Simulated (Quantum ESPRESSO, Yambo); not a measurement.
# GaN (honeycomb monolayer): a self-consistent loop beyond G0W0, cycle by cycle, part 2 of 2

Aim: iterate the self-energy on GaN (honeycomb monolayer) and follow the gap from cycle to cycle.

Quantum ESPRESSO 7.5 and Yambo 5.3.0; PBE and many-body steps on it, plane waves. Known limits of the many-body steps: not at the basis limit; exchange with frozen shells missing; no spin-orbit coupling.

So far. Step 5 (evGW0, cycle 1): Against G0W0 in Yambo (6×6×1 mesh, 67 bands, screening to 129.3 eV, Godby-Needs plasmon pole), the gap moves by +0.235 eV. Step 6 (evGW0, cycle 2): Against the cycle before, the gap moves by +0.024 eV.

## Step 7: evGW0, cycle 3

Level of this step: evGW0 on PBE, plane waves, norm-conserving pseudopotentials (Yambo).

Input file gw4.in:

```
HF_and_locXC
gw0
dyson
ppa
em1d
rim_cut
rim_w
RandQpts= 3000000
RandGvec= 100 RL
CUTGeo= "slab z"
RandGvecW= 9 RL
EXXRLvcs= 72 Ry
VXCRLvcs= 288 Ry
Chimod= "HARTREE"
% BndsRnXp
 1 | 67 |
%
NGsBlkXp= 9.5 Ry
% LongDrXp
 1 | 1 | 0 |
%
% GbndRnge
 1 | 67 |
%
DysSolver= "n"
ExtendOut
PPAPntXp= 27.21138 eV
% QPkrange
 1 | 7 | 6 | 13 |
%
GfnQPdb= "E < ./gw3_fix/ndb.QP"
```

Command:

```
$ OMP_NUM_THREADS=1 mpirun -n 4 yambo -F gw4.in -J gw4,gw1_W -C gw4 > gw4.log
```

Log:

```text
 Yambo, version 5.3.0

 [02] CORE Variables Setup
 =========================

  [... cell, symmetries and grids as in the set-up ...]

  [02.05] Energies & Occupations
  ==============================

  [X] === General ===
  [X] Electronic Temperature                        :  0.000000  0.000000 [eV K]
  [X] Bosonic    Temperature                        :  0.000000  0.000000 [eV K]
  [X] Finite Temperature mode                       : no
  [X] El. density                                   :  0.14382E+24 [cm-3]
[...]
Sx RL components                                 :   8789

  QP @ state[ 1 ] K range                          :   1   7
  QP @ state[ 1 ] b range                          :   6  13
  GF energies kind                                 : Perdew, Burke & Ernzerhof(X)+Perdew, Burke & Ernzerhof(C)+ E < ./gw1/ndb.QP + @E Fit+ E < ./gw2_fix/
  GF WF`s kind                                     : Perdew, Burke & Ernzerhof(X)+Perdew, Burke & Ernzerhof(C)
  Xs energies kind                                 : Perdew, Burke & Ernzerhof(X)+Perdew, Burke & Ernzerhof(C)
  Xs WF`s kind                                     : Perdew, Burke & Ernzerhof(X)+Perdew, Burke & Ernzerhof(C)

 [16] Game Over & Game summary
```

This step gave:

| Item | Value |
| --- | --- |
| quasiparticle gap on the mesh | 4.195 eV |
| gap of the density functional on the mesh | 2.174 eV |
| k of the valence top | 0, 0, 0 |
| k of the conduction bottom | 0, 0, 0 |
| least direct quasiparticle gap on the computed points | 4.195 eV |

Against the cycle before, the gap moves by +0.002 eV.

The program's own table gives 4.420 eV, which is too large where the input levels are shifted: this version takes Σc at the unshifted level E₀, yet steps from the shifted one. The value above is the Newton step from E₀, E₀ + Z(Σc + Σx − Vxc), rebuilt from the printed columns.

## Step 8: evGW, cycle 1

This step: evGW on PBE, plane waves, norm-conserving pseudopotentials.

gw5.in, as its differences from gw4.in of step 7:

```diff
@@ -30,2 +30,3 @@
 %
-GfnQPdb= "E < ./gw3_fix/ndb.QP"
+GfnQPdb= "E < ./gw1/ndb.QP"
+XfnQPdb= "E < ./gw1/ndb.QP"
```

Command:

```
$ OMP_NUM_THREADS=1 mpirun -n 4 yambo -F gw5.in -J gw5 -C gw5 > gw5.log
```

Log:

```text
 Yambo, version 5.3.0

 [02] CORE Variables Setup
 =========================

  [... cell, symmetries and grids as in the set-up ...]

  [02.05] Energies & Occupations
  ==============================

  [X] === General ===
  [X] Electronic Temperature                        :  0.000000  0.000000 [eV K]
  [X] Bosonic    Temperature                        :  0.000000  0.000000 [eV K]
  [X] Finite Temperature mode                       : no
  [X] El. density                                   :  0.14382E+24 [cm-3]
[...]
Sx RL components                                 :   8789

  QP @ state[ 1 ] K range                          :   1   7
  QP @ state[ 1 ] b range                          :   6  13
  GF energies kind                                 : Perdew, Burke & Ernzerhof(X)+Perdew, Burke & Ernzerhof(C)+ E < ./gw1/ndb.QP + @E Fit
  GF WF`s kind                                     : Perdew, Burke & Ernzerhof(X)+Perdew, Burke & Ernzerhof(C)
  Xs energies kind                                 : Perdew, Burke & Ernzerhof(X)+Perdew, Burke & Ernzerhof(C)
  Xs WF`s kind                                     : Perdew, Burke & Ernzerhof(X)+Perdew, Burke & Ernzerhof(C)

 [18] Game Over & Game summary
```

This step gave:

```yaml
quasiparticle_gap_on_the_mesh: 4.465 eV
gap_of_the_density_functional_on_the_mesh: 2.174 eV
k_of_the_valence_top: 0, 0, 0
k_of_the_conduction_bottom: 0, 0, 0
least_direct_quasiparticle_gap_on_the_computed_points: 4.465 eV
```

Against G0W0 in Yambo (6×6×1 mesh, 67 bands, screening to 129.3 eV, Godby-Needs plasmon pole), the gap moves by +0.531 eV.

The program's own table gives 4.641 eV, which is too large where the input levels are shifted: this version takes Σc at the unshifted level E₀, yet steps from the shifted one. The value above is the Newton step from E₀, E₀ + Z(Σc + Σx − Vxc), rebuilt from the printed columns.

## Step 9: evGW, cycle 2

gw6.in, as its differences from gw5.in of step 8:

```diff
@@ -30,3 +30,3 @@
 %
-GfnQPdb= "E < ./gw1/ndb.QP"
-XfnQPdb= "E < ./gw1/ndb.QP"
+GfnQPdb= "E < ./gw5_fix/ndb.QP"
+XfnQPdb= "E < ./gw5_fix/ndb.QP"
```

Command:

```
$ OMP_NUM_THREADS=1 mpirun -n 4 yambo -F gw6.in -J gw6 -C gw6 > gw6.log
```

Log:

```text
 Yambo, version 5.3.0

 [02] CORE Variables Setup
 =========================

  [... cell, symmetries and grids as in the set-up ...]

  [02.05] Energies & Occupations
  ==============================

  [X] === General ===
  [X] Electronic Temperature                        :  0.000000  0.000000 [eV K]
  [X] Bosonic    Temperature                        :  0.000000  0.000000 [eV K]
  [X] Finite Temperature mode                       : no
  [X] El. density                                   :  0.14382E+24 [cm-3]
[...]
Sx RL components                                 :   8789

  QP @ state[ 1 ] K range                          :   1   7
  QP @ state[ 1 ] b range                          :   6  13
  GF energies kind                                 : Perdew, Burke & Ernzerhof(X)+Perdew, Burke & Ernzerhof(C)+ E < ./gw1/ndb.QP + @E Fit+ E < ./gw5_fix/
  GF WF`s kind                                     : Perdew, Burke & Ernzerhof(X)+Perdew, Burke & Ernzerhof(C)
  Xs energies kind                                 : Perdew, Burke & Ernzerhof(X)+Perdew, Burke & Ernzerhof(C)
  Xs WF`s kind                                     : Perdew, Burke & Ernzerhof(X)+Perdew, Burke & Ernzerhof(C)

 [18] Game Over & Game summary
```

This step gave:

```yaml
quasiparticle_gap_on_the_mesh: 4.596 eV
gap_of_the_density_functional_on_the_mesh: 2.174 eV
k_of_the_valence_top: 0, 0, 0
k_of_the_conduction_bottom: 0, 0, 0
least_direct_quasiparticle_gap_on_the_computed_points: 4.596 eV
```

Against the cycle before, the gap moves by +0.131 eV.

The program's own table gives 4.817 eV, which is too large where the input levels are shifted: this version takes Σc at the unshifted level E₀, yet steps from the shifted one. The value above is the Newton step from E₀, E₀ + Z(Σc + Σx − Vxc), rebuilt from the printed columns.

## Step 10: evGW, cycle 3

gw7.in, as its differences from gw6.in of step 9:

```diff
@@ -30,3 +30,3 @@
 %
-GfnQPdb= "E < ./gw5_fix/ndb.QP"
-XfnQPdb= "E < ./gw5_fix/ndb.QP"
+GfnQPdb= "E < ./gw6_fix/ndb.QP"
+XfnQPdb= "E < ./gw6_fix/ndb.QP"
```

Command:

```
$ OMP_NUM_THREADS=1 mpirun -n 4 yambo -F gw7.in -J gw7 -C gw7 > gw7.log
```

Log:

```text
 Yambo, version 5.3.0

 [02] CORE Variables Setup
 =========================

  [... cell, symmetries and grids as in the set-up ...]

  [02.05] Energies & Occupations
  ==============================

  [X] === General ===
  [X] Electronic Temperature                        :  0.000000  0.000000 [eV K]
  [X] Bosonic    Temperature                        :  0.000000  0.000000 [eV K]
  [X] Finite Temperature mode                       : no
  [X] El. density                                   :  0.14382E+24 [cm-3]
[...]
Sx RL components                                 :   8789

  QP @ state[ 1 ] K range                          :   1   7
  QP @ state[ 1 ] b range                          :   6  13
  GF energies kind                                 : Perdew, Burke & Ernzerhof(X)+Perdew, Burke & Ernzerhof(C)+ E < ./gw1/ndb.QP + @E Fit+ E < ./gw5_fix/
  GF WF`s kind                                     : Perdew, Burke & Ernzerhof(X)+Perdew, Burke & Ernzerhof(C)
  Xs energies kind                                 : Perdew, Burke & Ernzerhof(X)+Perdew, Burke & Ernzerhof(C)
  Xs WF`s kind                                     : Perdew, Burke & Ernzerhof(X)+Perdew, Burke & Ernzerhof(C)

 [18] Game Over & Game summary
```

This step gave:

| Quantity | Value |
| --- | --- |
| quasiparticle gap on the mesh | 4.630 eV |
| gap of the density functional on the mesh | 2.174 eV |
| k of the valence top | 0, 0, 0 |
| k of the conduction bottom | 0, 0, 0 |
| least direct quasiparticle gap on the computed points | 4.630 eV |

Against the cycle before, the gap moves by +0.034 eV.

The program's own table gives 4.863 eV, which is too large where the input levels are shifted: this version takes Σc at the unshifted level E₀, yet steps from the shifted one. The value above is the Newton step from E₀, E₀ + Z(Σc + Σx − Vxc), rebuilt from the printed columns.

## Step 11: evGW, cycle 4

gw8.in, as its differences from gw7.in of step 10:

```diff
@@ -30,3 +30,3 @@
 %
-GfnQPdb= "E < ./gw6_fix/ndb.QP"
-XfnQPdb= "E < ./gw6_fix/ndb.QP"
+GfnQPdb= "E < ./gw7_fix/ndb.QP"
+XfnQPdb= "E < ./gw7_fix/ndb.QP"
```

Command:

```
$ OMP_NUM_THREADS=1 mpirun -n 4 yambo -F gw8.in -J gw8 -C gw8 > gw8.log
```

Log:

```text
 Yambo, version 5.3.0

 [02] CORE Variables Setup
 =========================

  [... cell, symmetries and grids as in the set-up ...]

  [02.05] Energies & Occupations
  ==============================

  [X] === General ===
  [X] Electronic Temperature                        :  0.000000  0.000000 [eV K]
  [X] Bosonic    Temperature                        :  0.000000  0.000000 [eV K]
  [X] Finite Temperature mode                       : no
  [X] El. density                                   :  0.14382E+24 [cm-3]
[...]
Sx RL components                                 :   8789

  QP @ state[ 1 ] K range                          :   1   7
  QP @ state[ 1 ] b range                          :   6  13
  GF energies kind                                 : Perdew, Burke & Ernzerhof(X)+Perdew, Burke & Ernzerhof(C)+ E < ./gw1/ndb.QP + @E Fit+ E < ./gw5_fix/
  GF WF`s kind                                     : Perdew, Burke & Ernzerhof(X)+Perdew, Burke & Ernzerhof(C)
  Xs energies kind                                 : Perdew, Burke & Ernzerhof(X)+Perdew, Burke & Ernzerhof(C)
  Xs WF`s kind                                     : Perdew, Burke & Ernzerhof(X)+Perdew, Burke & Ernzerhof(C)

 [18] Game Over & Game summary
```

Numbers from this step:

| Property | Result |
| --- | --- |
| quasiparticle gap on the mesh | 4.639 eV |
| gap of the density functional on the mesh | 2.174 eV |
| k of the valence top | 0, 0, 0 |
| k of the conduction bottom | 0, 0, 0 |
| least direct quasiparticle gap on the computed points | 4.639 eV |

Against the cycle before, the gap moves by +0.009 eV.

The program's own table gives 4.875 eV, which is too large where the input levels are shifted: this version takes Σc at the unshifted level E₀, yet steps from the shifted one. The value above is the Newton step from E₀, E₀ + Z(Σc + Σx − Vxc), rebuilt from the printed columns.

## Step 12: The runs together

| run | mesh | bands | screening cutoff (eV) | DFT gap (eV) | gap on the mesh (eV) | direct (eV) |
| --- | --- | --- | --- | --- | --- | --- |
| G0W0 | 6×6×1 | 67 | 129.3 | 2.174 | 3.933 | 3.973 |
| evGW0, cycle 1 | 6×6×1 | 67 | 129.3 | 2.174 | 4.169 | 4.172 |
| evGW0, cycle 2 | 6×6×1 | 67 | 129.3 | 2.174 | 4.193 | 4.193 |
| evGW0, cycle 3 | 6×6×1 | 67 | 129.3 | 2.174 | 4.195 | 4.195 |
| evGW, cycle 1 | 6×6×1 | 67 | 129.3 | 2.174 | 4.465 | 4.465 |
| evGW, cycle 2 | 6×6×1 | 67 | 129.3 | 2.174 | 4.596 | 4.596 |
| evGW, cycle 3 | 6×6×1 | 67 | 129.3 | 2.174 | 4.630 | 4.630 |
| evGW, cycle 4 | 6×6×1 | 67 | 129.3 | 2.174 | 4.639 | 4.639 |

## Step 13: Results

| Item | Value |
| --- | --- |
| G0W0 | 3.933 eV |
| evGW0, cycle 1 | 4.169 eV |
| evGW0, cycle 2 | 4.193 eV |
| evGW0, cycle 3 | 4.195 eV |
| evGW, cycle 1 | 4.465 eV |
| evGW, cycle 2 | 4.596 eV |
| evGW, cycle 3 | 4.630 eV |
| evGW, cycle 4 | 4.639 eV |
| known limits | not at the basis limit; exchange with frozen shells missing; no spin-orbit coupling |

**Reading.** evGW0 ends at 4.19 eV, +0.26 eV from G0W0, after 3 cycles; the last moved the gap by 0.002 eV. evGW ends at 4.64 eV, +0.71 eV from G0W0, after 4 cycles; the last moved the gap by 0.009 eV. Bands and cutoff are finite, so the gap is not at the basis limit. The miss can reach some tenths of an eV and take either sign; the mesh is an error of its own. The norm-conserving file of at least one element keeps a d shell over frozen s and p shells of the same row. Exchange with those shells is missing from the self-energy, an error of 0.3 to 0.9 eV in cases checked, whose sign depends on which edge lies on those atoms. The many-body steps are scalar-relativistic: spin-orbit coupling is not in them.

[Paths, hosts, dates, memory and timing lines, banners, echoed tables and standing remarks are left out of the program output.]

[Logs are printed without paths, hosts, clocks, repeated set-up lines and the standing remarks that a program may print on its own settings, such as how far it seeks lower states.]

[Runs of the session that timed out or met a known fault of the program may be left out.]

[Hosts, paths, dates, database ids (printed as entryN), source tags and the programs' standing remarks are cut or masked in the printed files.]
